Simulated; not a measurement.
# WS2 on MoS2: bands of a van der Waals stack

On which sheet do the band edges of WS2 on MoS2 lie? Spin–orbit coupling is left out of the bands unless a step names it.

Method: DFT, PBE, plane-wave PAW, default files, scalar-relativistic.

### 1. The structure

The cell holds 6 atoms: 4 S, 1 W and 1 Mo. Its edges and angles: a = 3.159 Å, b = 3.159 Å, c = 23.362 Å, α = 90.0°, β = 90.0°, γ = 120.0°. It derives from WS2 and MoS2. How the cell was made: stack; lower: MoS2; upper: WS2; cells lower: 1; cells upper: 1; strain percent: 0.03. Regions: upper, 3 atoms (2 S and 1 W); lower, 3 atoms (2 S and 1 Mo). Vacuum lies along c.

### 2. Bands by sheet

The two sheets share one cell, so nothing needs unfolding; each state is weighed by the sheet it lies on.

input.yaml reads:

```yaml
crystal:
  lattice:
    - [3.159, 0.0, 0.0]
    - [-1.5795, 2.7357742506, 0.0]
    - [0.0, 0.0, 23.3615070246]
  atoms:
    - { symbol: S, position: [0.0, 0.0, 0.7094353439] }
    - { symbol: W, position: [0.6666666667, 0.3333333333, 0.6419726869] }
    - { symbol: S, position: [0.0, 0.0, 0.5745825421] }
    - { symbol: S, position: [0.0, 0.0, 0.4236038927] }
    - { symbol: Mo, position: [0.6666666667, 0.3333333333, 0.3566636886] }
    - { symbol: S, position: [0.0, 0.0, 0.2896460629] }
kpoints:
  mp_grid: { grid: [12, 12, 1] }
scf:
  occupations: { method: fermi_dirac, width: 0.02 }
  n_extra_bands: 8
hamiltonian:
  xc: pbe
  pseudopotentials: { kind: paw }
output:
  forces: true
  write_potential: true
  volumetric_format: []
  efg: { contact_densities: true }
  dos:
    projected: true
    de: 0.05
    e_range: [-30, 12]
    method: { smearing: { sigma: 0.12, scheme: gaussian } }
  eigenstates:
    kpoints:
      - [0.33333333, 0.33333333, 0.0]
      - [0.31666667, 0.31666667, 0.0]
      - [0.3, 0.3, 0.0]
      - [0.28333333, 0.28333333, 0.0]
      - [0.26666667, 0.26666667, 0.0]
      - [0.25, 0.25, 0.0]
      # [... 40 more points ...]
      - [0.36666667, 0.26666667, 0.0]
      - [0.35, 0.3, 0.0]
    e_range: [-6.0, 4.0]
    unfold:
      supercell_matrix: [[1, 0, 0], [0, 1, 0], [0, 0, 1]]
      layers: { axis: 3, edges: [8.0e-06, 0.499096, 0.999073] }
efield:
  axis: 3
  dipole_correction: true
```

Launch:

```bash
> dft run input.yaml --threads 4 --pin off --max-ram 8192MiB --backend cpu --events-out ev --progress --plain --runs-dir out
```

Numbers of over 12 decimals in the logs are rounded to 6 here.

What it wrote:

```text
scf.n_extra_bands = 8 over 26 filled bands (N_el = 52.0): the run solves 34 bands
Mo, W: output.efg is read without spin–orbit coupling, which moves field gradients at and beside such atoms by some per cent and up to a factor of two; PAW files take it under magnetization.noncollinear and magnetization.spin_orbit
Engine: dft, x86_64-unknown-linux-gnu
Pseudopotentials: kind: paw
Pseudopotential: S, paw, valence charge 6, recommended cutoff 420 eV (normal), S.paw
Pseudopotential: W, paw, valence charge 14, recommended cutoff 420 eV (normal), W.paw
Pseudopotential: Mo, paw, valence charge 14, recommended cutoff 420 eV (normal), Mo.paw
Functional definition: PBE
  parameter kappa = 0.804
  parameter beta = 0.066725
  exchange = pbe_x(kappa = kappa, mu = beta*pi^2/3)
  correlation = pbe_c(beta = beta)
Crystal: 6 atoms, lattice volume = 201.897 Å³
Basis set: ecut = 420 eV, 3883 PW (Γ), exchange–correlation on 48×48×320 points (8 copies of the dense FFT grid, shifted against one another)
Bands: 34, of which v1, the nominal top of the filled ones, is band 26 counted from 1 (25 counted from 0)
Symmetry: 6 space group operations
Space group: P3m1 (ITA 156), of the structure as read, at distance tolerance 5.9e-5 Å
k-points: 19 of 144 (time reversal used)
Non-local potential: S, projectors of the file, l = 0: 2, l = 1: 2, l = 2: 2
Non-local potential: W, projectors of the file, l = 0: 3, l = 1: 2, l = 2: 2, l = 3: 1
Non-local potential: Mo, projectors of the file, l = 0: 3, l = 1: 2, l = 2: 2, l = 3: 1
PAW form: soft (Blöchl's): semilocal exchange-correlation on the pseudo side does not see the compensation charge
PAW one-centre angular grid: S, 110 points (default); XC on 64 Gauss nodes
PAW one-centre angular grid: W, 590 points (default); XC on 64 Gauss nodes
PAW one-centre angular grid: Mo, 590 points (default); XC on 64 Gauss nodes
Initial density: superposition of atomic densities (neutral atoms: chi_scale 0, normalization atom), corrected by the library's trained network
Initial wavefunctions: pseudopotential atomic-orbital guess
Functional: x = pbe(κ = 0.804, μ = 0.219515), c = pbe(β = 0.066725)
SCF iter   1: F=—  HF=-18954.188356 eV  |F-HF|=—  |Δ(HF+E_count)|=         —  Δρ=4.24e-3  dr2=5.87e-2  ethr=1.77e-3  p=0.008 e·Å  D=7.42e-3 V/Å  ΔV_dip=-0.17 eV  dr2_dipole=1.16e-4  V_vac-E_F(+/−)=4.87/5.05 eV  ⟨swp⟩=10.5  Hψ=3667  notcnv=0
efield: sawtooth ramp at fractional position 0.9495 (placed from the atoms, in the widest stretch of the axis that holds none; the zero of the levels goes with the place), width 0.1000; the density the first Hamiltonian is built on has a dipole p = 0.008 e·Å; the dipole correction subtracts the counter field D = 7.42e-3 V/Å, which shifts the + side's vacuum level by -0.17 eV against the − side's; the planar-averaged density in the ramp window peaks in size at 1.0e-4 e/Å³
preconditioner: auto → none  [insulator: Δε(μ)=1.515 eV  Ē_g=8.434 eV  σ=0.020 eV  W_gap=1.00  n_scr=16 (ndim 8)  ℏωp=15.7 eV  f_vac=0.448  D(μ)=0.00/eV (n_scr^D=0)  ε∞_Penn≈4.5]
SCF iter   2: F=—  HF=-18954.248940 eV  |F-HF|=—  |Δ(HF+E_count)|=   6.06e-2  Δρ=5.77e-3  dr2=5.69e-1  ethr=1.13e-4  p=0.000 e·Å  D=2.21e-4 V/Å  ΔV_dip=-0.01 eV  dr2_dipole=1.70e-4  V_vac-E_F(+/−)=5.12/5.13 eV  ⟨swp⟩=4.8  Hψ=1838  notcnv=0  defer=22
SCF iter   3: F=—  HF=-18954.198520 eV  |F-HF|=—  |Δ(HF+E_count)|=   5.04e-2  Δρ=2.43e-3  dr2=7.02e-2  ethr=1.13e-4  p=-0.002 e·Å  D=-1.99e-3 V/Å  ΔV_dip=0.05 eV  dr2_dipole=6.30e-4  V_vac-E_F(+/−)=4.81/4.77 eV  ⟨swp⟩=4.3  Hψ=1336  notcnv=0  defer=22
SCF iter   4: F=—  HF=-18954.193186 eV  |F-HF|=—  |Δ(HF+E_count)|=   5.33e-3  Δρ=1.64e-3  dr2=4.83e-3  ethr=1.13e-4  p=0.004 e·Å  D=3.43e-3 V/Å  ΔV_dip=-0.08 eV  dr2_dipole=4.47e-4  V_vac-E_F(+/−)=4.90/4.98 eV  ⟨swp⟩=2.9  Hψ=956  notcnv=0  defer=25
SCF iter   5: F=—  HF=-18954.196241 eV  |F-HF|=—  |Δ(HF+E_count)|=   3.06e-3  Δρ=7.75e-4  dr2=5.33e-3  ethr=9.29e-6  p=-0.007 e·Å  D=-5.96e-3 V/Å  ΔV_dip=0.14 eV  dr2_dipole=2.90e-3  V_vac-E_F(+/−)=4.98/4.84 eV  ⟨swp⟩=2.7  Hψ=1111  notcnv=0  defer=27
SCF iter   6: F=—  HF=-18954.195844 eV  |F-HF|=—  |Δ(HF+E_count)|=   3.97e-4  Δρ=2.74e-4  dr2=8.03e-5  ethr=9.29e-6  p=0.000 e·Å  D=3.75e-4 V/Å  ΔV_dip=-0.01 eV  dr2_dipole=1.68e-6  V_vac-E_F(+/−)=4.87/4.88 eV  ⟨swp⟩=2.1  Hψ=873  notcnv=0  defer=26
SCF iter   7: F=—  HF=-18954.195847 eV  |F-HF|=—  |Δ(HF+E_count)|=   2.54e-6  Δρ=1.67e-4  dr2=1.39e-4  ethr=1.54e-7  p=0.000 e·Å  D=4.40e-4 V/Å  ΔV_dip=-0.01 eV  dr2_dipole=3.37e-6  V_vac-E_F(+/−)=4.88/4.89 eV  ⟨swp⟩=3.2  Hψ=1188  notcnv=0  defer=26
SCF iter   8: F=—  HF=-18954.195841 eV  |F-HF|=—  |Δ(HF+E_count)|=   5.58e-6  Δρ=4.39e-5  dr2=2.09e-6  ethr=1.54e-7  p=0.001 e·Å  D=6.67e-4 V/Å  ΔV_dip=-0.02 eV  dr2_dipole=1.55e-7  V_vac-E_F(+/−)=4.87/4.88 eV  ⟨swp⟩=2.0  Hψ=830  notcnv=0  defer=26
SCF iter   9: F=—  HF=-18954.195844 eV  |F-HF|=—  |Δ(HF+E_count)|=   2.56e-6  Δρ=1.35e-5  dr2=2.19e-7  ethr=4.02e-9  p=0.001 e·Å  D=7.75e-4 V/Å  ΔV_dip=-0.02 eV  dr2_dipole=6.92e-9  V_vac-E_F(+/−)=4.87/4.89 eV  ⟨swp⟩=2.4  Hψ=1111  notcnv=0  defer=26
SCF iter  10: F=-18954.195844 eV  HF=-18954.195844 eV  |F-HF|=8.55e-8  |Δ(HF+E_count)|=   4.16e-7  Δρ=3.29e-6  dr2=1.18e-8  ethr=1.92e-10  p=0.001 e·Å  D=7.96e-4 V/Å  ΔV_dip=-0.02 eV  dr2_dipole=5.60e-10  V_vac-E_F(+/−)=4.87/4.89 eV  ⟨swp⟩=18.4  Hψ=5791  notcnv=0
SCF 1 converged in 10 iterations: F = -18954.195844 eV  dr2 = 1.18e-8
  greatest PAW one-centre occupation: 1.000 electrons in one spin orbital (limit 2), on the W atom at site 1 (counted from 0), in its partial waves of l = 0
NSCF: frozen V_eff on 48 k-points
efield: sawtooth ramp at fractional position 0.9495 (kept from the solve that this one continues, or follows in the run), width 0.1000; the density the first Hamiltonian is built on has a dipole p = 0.001 e·Å; the dipole correction subtracts the counter field D = 7.96e-4 V/Å, which shifts the + side's vacuum level by -0.02 eV against the − side's; the planar-averaged density in the ramp window peaks in size at 3.0e-6 e/Å³
WARN: The output density's exchange-correlation potential varies sharply where the density is thin. Do not read a vacuum level from v_tot or v_xc, or from such a field of the output density. On a cell that repeats whose density bears no net charge and no dipole along the vacuum's axis use v_es (v_loc + v_h of the components); under efield.dipole_correction with no amplitude use v_es + v_field, which holds any externa [...]
SCF converged after 10 iterations
Free energy (F): -18954.195844 eV
Harris-Foulkes:  -18954.195844 eV  (|F-HF|=8.55e-8)
Internal energy: -18954.195844 eV  (E = F + TS)
E sigma→0 (E₀):  -18954.195844 eV
Fermi energy:    3.839922 eV
Dipole field:    D = 0.000828 V/Å  (p = 0.000924 e·Å, saw-weighted, corrected)
Work function:   Φ+ = 4.8667 eV   Φ− = 4.8861 eV
Levels:          The Fermi level and band energies are counted from a zero that moves with the ramp; work functions are not
--- Per-component energies (eV) ---
  E_band       = -745.132522
  E_kinetic    = 1322.870319
  E_local      = -29085.815321  (includes V_loc(G=0)·N_el)
  E_nonlocal   = 256.509141
  E_hartree    = 13934.995672
  E_xc         = -840.829845
  E_vxc        = -820.217836  (∫ρ·V_xc dr)
  E_paw        = -14164.690639  (= ΣΔE_a)
  E_vpaw       = -288.467263  (= ΣTr[D̂ρ^β])
  E_aug_tail   = -0.000024  (compensation charges beyond the density's cutoff)
  E_efield     = 0.000000  (sawtooth field / dipole correction)
  E_vefield    = 0.000225  (∫n·V_field dr)
  E_ewald      = 9622.764853
  E_smearing   = -0.000000  (= −TS)
  E_closure    = 0.000000  (closes the sum)
  Σ components = -18954.195844   (vs F -18954.195844, Δ=0.00e0)
--- Forces (eV/Å), atoms counted from 1 ---
  atom   1  S      0.00000000     0.00000000     0.11042213
  atom   2  W      0.00000000    -0.00000000     0.05484273
  atom   3  S      0.00000000     0.00000000    -0.00736528
  atom   4  S      0.00000000     0.00000000     0.00746297
  atom   5  Mo    -0.00000000     0.00000000    -0.05264251
  atom   6  S     -0.00000000     0.00000000    -0.11273424
  max |Σ_I F_I| component: 1.42e-5 eV/Å
--- PAW observables at the nuclei: V_zz in 10²¹ V/m², potentials from the cell's mean, atoms counted from 1 ---
  atom   1  S  V_zz =    -4.643109   η = 0.0000   by run symmetry: allowed
            electrostatic potential = -1629.034376 V   contact ρ = 19770.452840 e/Å³
  atom   2  W  V_zz =   -16.840466   η = 0.0000   by run symmetry: allowed
            electrostatic potential = -14796.392019 V   contact ρ = 8821986.953513 e/Å³
  atom   3  S  V_zz =    -4.546971   η = 0.0000   by run symmetry: allowed
            electrostatic potential = -1629.052761 V   contact ρ = 19770.584286 e/Å³
  atom   4  S  V_zz =    -5.513297   η = 0.0000   by run symmetry: allowed
            electrostatic potential = -1628.987935 V   contact ρ = 19771.324911 e/Å³
  atom   5  Mo V_zz =    -7.364512   η = 0.0000   by run symmetry: allowed
            electrostatic potential = -6343.413315 V   contact ρ = 595254.912255 e/Å³
  atom   6  S  V_zz =    -5.623350   η = 0.0000   by run symmetry: allowed
            electrostatic potential = -1628.967982 V   contact ρ = 19771.203692 e/Å³
--- Band table (eV; the first three rows and the last of 19) ---
  k-point 0: bands = [... 22 lower, 1.4458, 1.4458, 2.6241, 3.1426, 5.6194, 5.6194, 5.8575, 5.8575, ... 4 higher]
  k-point 1: bands = [... 22 lower, 1.4878, 1.7733, 2.5985, 3.0588, 5.4791, 5.5623, 5.7411, 5.8008, ... 4 higher]
  k-point 2: bands = [... 22 lower, 1.4386, 1.8470, 2.4215, 2.7258, 5.0624, 5.3531, 5.4676, 5.5376, ... 4 higher]
  k-point 18: bands = [... 22 lower, 0.4145, 0.7974, 2.7893, 3.0163, 4.5495, 4.9362, 5.7898, 6.3406, ... 4 higher]
```

Wall time 18 s (4 threads of Intel Xeon at 2.80GHz (Skylake/Cascade Lake), shared host); peak memory 0.69 GiB; 65 s of CPU time.

This step gave:

```
free energy                                                         : -18954.1958 eV
Fermi energy                                                        : 3.840 eV
symmetry operations                                                 : 6
gap on the k-mesh                                                   : 1.407 eV
zero of energy                                                      : valence-band maximum
share of occupied states in no projected shell                      : 0.0118 of the occupied states in the window
ionisation potential, upper face                                    : 5.564 eV
upper vacuum level less the lowest empty level (Kohn–Sham affinity) : 4.157 eV
ionisation potential, lower face                                    : 5.583 eV
```

A(k,E), total over k along the path and E. Zero: valence-band maximum.

Ten even steps from '_' (0.1 eV⁻¹) to '@' (9.2 eV⁻¹), each cell a mean:
```
::::----::::------++%%@@@@@@@@**==----::----::::::----::::::
__..::--------==++****======++**++====--::::::::::........__
......::::::--====--..______..::----------::::::............
::::......::::::..______________..........____________..::::
..________________________________________________________..
____________________________________________________________
____________________________________________________________
______________________......________________________________
::::______________..::......::..______________________..::::
..::::..______..::::::::::::::::::..____________..::::--::..
____..::--::----::....______....::--::____..::----::..______
________..--==--::::::......::::::::----==++++==::__________
______..::::::::::::--++**++--::::::--++++--::..--..________
____..::::..........--==++====--::--++==::::::::::--::..____
::::::..__::------==--::::::::--**==::::::::::::::----::::::
::::..__::::....==++++++++++++++----::..__..........--..::::
::....::::____::----++******++--....::--::..________::::..::
----====::..----------......::----..__..::--------::--++==--
::--++====--------::__________::----..____........::::::----
--==--::::--==::::______________::--==::::............::----
--::....::==::::__________________..::==--::------::::::----
::..____--::..______________________..::----......______..::
```
Columns: k along the path (Å⁻¹) from 0 to 3.14; rows upwards: E (eV) from -5.00 to 2.85.

A(k,E), top over k along the path and E. Zero: valence-band maximum.

Values in eV⁻¹, 12 rows by 16 columns, each cell a mean:
```
0.40 0.97 0.99 1.77 2.65 3.15 2.80 3.05 2.90 2.07 2.09 1.75 1.06 1.14 0.99 0.39
1.14 0.65 0.87 1.14 1.03 0.44 0.25 0.30 0.70 0.92 0.54 0.21 0.13 0.14 0.50 1.14
0.21 0.10 0.17 0.28 0.19 0.13 0.12 0.12 0.15 0.16 0.11 0.08 0.07 0.07 0.09 0.21
0.15 0.08 0.08 0.10 0.12 0.16 0.20 0.18 0.13 0.09 0.07 0.07 0.07 0.07 0.09 0.15
1.08 0.37 0.13 0.15 0.40 0.88 0.91 0.91 0.65 0.16 0.10 0.10 0.12 0.19 0.56 1.09
0.27 1.00 1.08 1.09 1.19 0.69 0.57 0.60 0.89 0.97 0.35 0.49 0.89 1.14 0.81 0.26
0.12 0.25 0.88 1.41 1.22 1.33 1.74 1.53 1.12 1.14 1.98 2.16 1.78 0.55 0.17 0.11
0.57 0.96 0.91 1.05 1.01 1.57 1.74 1.69 1.69 1.98 1.69 1.07 0.91 1.49 0.78 0.56
0.93 0.53 0.96 0.83 1.81 2.26 2.61 2.42 1.81 1.41 0.81 0.69 0.74 1.02 1.14 0.95
1.41 1.65 1.12 1.22 1.46 1.53 0.89 1.28 1.46 0.63 0.95 1.22 1.16 1.12 1.80 1.45
1.53 1.85 1.33 1.43 1.17 0.36 0.13 0.17 0.94 1.31 0.63 0.52 0.55 0.68 0.99 1.46
1.17 0.61 1.71 1.41 0.45 0.08 0.06 0.06 0.16 1.05 1.97 1.50 1.09 1.02 0.91 1.19
```
Columns: k along the path (Å⁻¹) from 0 to 3.14; rows upwards: E (eV) from -5.00 to 2.85.

A(k,E), bottom over k along the path and E. Zero: valence-band maximum.

Values in eV⁻¹, 12 rows by 16 columns, each cell a mean:
```
1.22 1.92 2.03 1.54 1.57 3.46 4.24 4.12 2.54 1.56 0.84 1.03 1.34 1.37 1.22 1.19
0.55 1.21 1.46 1.83 2.34 1.28 0.58 0.79 1.79 2.15 2.15 1.69 1.32 1.26 1.13 0.54
0.95 0.31 0.42 0.73 0.36 0.19 0.15 0.17 0.23 0.33 0.28 0.21 0.18 0.17 0.33 0.96
0.16 0.10 0.11 0.13 0.14 0.15 0.17 0.16 0.14 0.12 0.10 0.10 0.10 0.10 0.11 0.16
0.74 0.21 0.13 0.14 0.30 0.64 0.72 0.69 0.46 0.16 0.11 0.12 0.15 0.19 0.33 0.77
0.67 1.12 0.82 0.85 1.33 0.96 0.79 0.84 1.11 0.91 0.37 0.67 1.13 1.18 1.06 0.64
0.15 0.35 1.36 1.77 1.24 1.27 1.28 1.33 1.20 1.45 2.11 2.06 1.60 0.73 0.21 0.14
0.65 1.03 0.83 1.17 0.98 1.59 2.36 1.97 1.50 1.76 1.62 1.11 0.97 1.60 0.96 0.64
0.99 0.56 1.12 0.68 1.85 2.43 2.56 2.50 1.99 1.43 0.75 0.60 0.65 0.76 1.25 1.02
1.57 2.12 1.22 1.41 1.75 1.54 0.82 1.17 1.75 0.81 1.01 1.24 1.19 1.18 1.79 1.66
1.83 1.65 1.78 2.26 1.16 0.23 0.13 0.15 0.64 1.91 1.47 0.97 0.80 0.90 1.11 1.66
1.23 0.27 1.12 0.58 0.15 0.07 0.06 0.06 0.10 0.34 1.21 1.35 1.11 0.83 0.54 1.28
```
Columns: k along the path (Å⁻¹) from 0 to 3.14; rows upwards: E (eV) from -5.00 to 2.85.

Peaks of A(k,E) at the labelled points: for each region the eleven nearest the zero at most, each over 6 % of that point's highest, and the highest may be left out; weight and spread sum the levels within three half widths or 0.3 eV, so near peaks share levels. Peaks of the spectral function, the first 40 of 63 rows:

```csv
point,weight on,E (eV),A (1/eV),weight near the peak,rms spread of levels (eV)
K,total,-3.84,3.219,3,0.29
K,total,-3.4,3.621,3,0.246
K,total,-2.72,2.786,2,0.191
K,total,-2.36,2.598,2,0.191
K,total,-0.32,2.908,2,0.114
K,total,-0.16,2.907,2,0.114
K,total,1.42,2.527,2,0.193
K,total,1.8,2.559,2,0.193
K,total,2.66,2.552,1,0
K,top,-4.66,2.282,1.003,0.031
K,top,-4.14,1.878,1.018,0.149
K,top,-3.84,1.3,1.933,0.323
K,top,-3.44,2.273,1.309,0.181
K,top,-2.72,1.395,0.997,0.191
K,top,-2.36,1.233,0.997,0.191
K,top,-0.12,2.145,1,0.022
K,top,1.8,2.179,1,0.004
K,bottom,-4.46,2.505,1.307,0.137
K,bottom,-4.16,1.479,1.982,0.282
K,bottom,-3.84,1.92,1.067,0.184
K,bottom,-3.24,2.303,1,0.048
K,bottom,-2.72,1.391,1.003,0.191
K,bottom,-2.36,1.364,1.003,0.191
K,bottom,-0.36,2.151,1,0.022
K,bottom,1.4,2.185,1,0.001
K,bottom,2.66,2.127,0.914,0
Γ,total,-2.94,9.069,5,0.125
Γ,total,-1.78,8.897,5,0.077
Γ,total,-0.52,2.511,1,0
Γ,total,0,2.442,1,0
Γ,total,2.8,10.31,8,0.173
Γ,top,-2.94,4.562,2.585,0.133
Γ,top,-1.7,4.69,2.415,0.075
Γ,top,-0.52,0.982,0.359,0
Γ,top,0,1.493,0.64,0
Γ,bottom,-2.92,4.511,2.415,0.116
Γ,bottom,-1.82,5.36,2.585,0.035
Γ,bottom,-0.52,1.529,0.641,0
Γ,bottom,0,0.95,0.36,0
Γ,bottom,2.5,5.502,3.973,0.122
```

The DOS has structure finer than the step of the table below, so its rows give means over 1 eV, whole bins alone (the curve runs from -16.7 to 2.57 eV). Peaks (eV: height): total -12.5: 9.22, -5.7: 6.39, -3.5: 9.65, -2.0: 7.08; S 3p -5.7: 3.75, -5.4: 3.86, -3.5: 6.15, -1.9: 5.20; Mo 4d -3.5: 1.80, -1.1: 1.86, 2.0: 3.08, 2.3: 2.89; S 3s -12.5: 7.39; W 5d -5.8: 1.12, -4.5: 1.11, -3.5: 1.33, -1.0: 1.68.

* holds the states left over by the projection beside any projected weight of its own, shared among the starred shells. DOS against E, zero at the valence-band maximum; means over each step; 7 of 9 lines; values in states/eV/cell:

```csv
E (eV),total,S 3p,Mo 4d,S 3s,W 5d,W 6s,Mo 5p*
-16,0,0,0,0,0,0,0
-15,0.239,0.00766,7.3e-5,0.138,0.00109,0.0808,3.0e-5
-14,1.09,0.0480,0.00782,0.693,0.0154,0.143,0.00351
-13,5.00,0.153,0.221,4.04,0.321,0.0858,0.0254
-12,1.67,0.0244,0.192,1.33,0.0975,0.00130,0.00694
-11,0,0,0,0,0,0,0
-10,0,0,0,0,0,0,0
-9,0,0,0,0,0,0,0
-8,0,0,0,0,0,0,0
-7,0.208,0.129,8.4e-4,0.0118,0.0420,0.0211,0.00154
-6,3.57,2.14,0.467,0.109,0.610,0.126,0.0289
-5,3.87,2.44,0.566,0.179,0.514,0.0661,0.0342
-4,5.53,3.42,0.882,0.281,0.722,0.0411,0.0544
-3,4.35,2.64,0.835,0.0593,0.712,0.00826,0.0433
-2,5.58,4.04,0.670,0.137,0.605,0.00870,0.0587
-1,4.31,1.84,1.21,0.0620,1.05,0.0231,0.0551
0,0.583,0.166,0.133,0.0105,0.258,0.00273,0.00594
1,0.0979,0.0302,0.0561,0.00104,0.00486,5.3e-5,0.00179
2,5.37,1.76,2.31,0.0767,0.956,0.0272,0.0967
```

[end of part 1 of 2]

[Logs are printed without paths, hosts, clocks, repeated set-up lines and the standing remarks that a program may print on its own settings, such as how far it seeks lower states.]

[Hosts, paths, dates, database ids (printed as entryN), source tags and the programs' standing remarks are cut or masked in the printed files.]

[Maps of the electrostatic potential energy from the program leave out the sawtooth potential of an applied field or a dipole correction, so their vacuum need not be flat; work functions include it.]
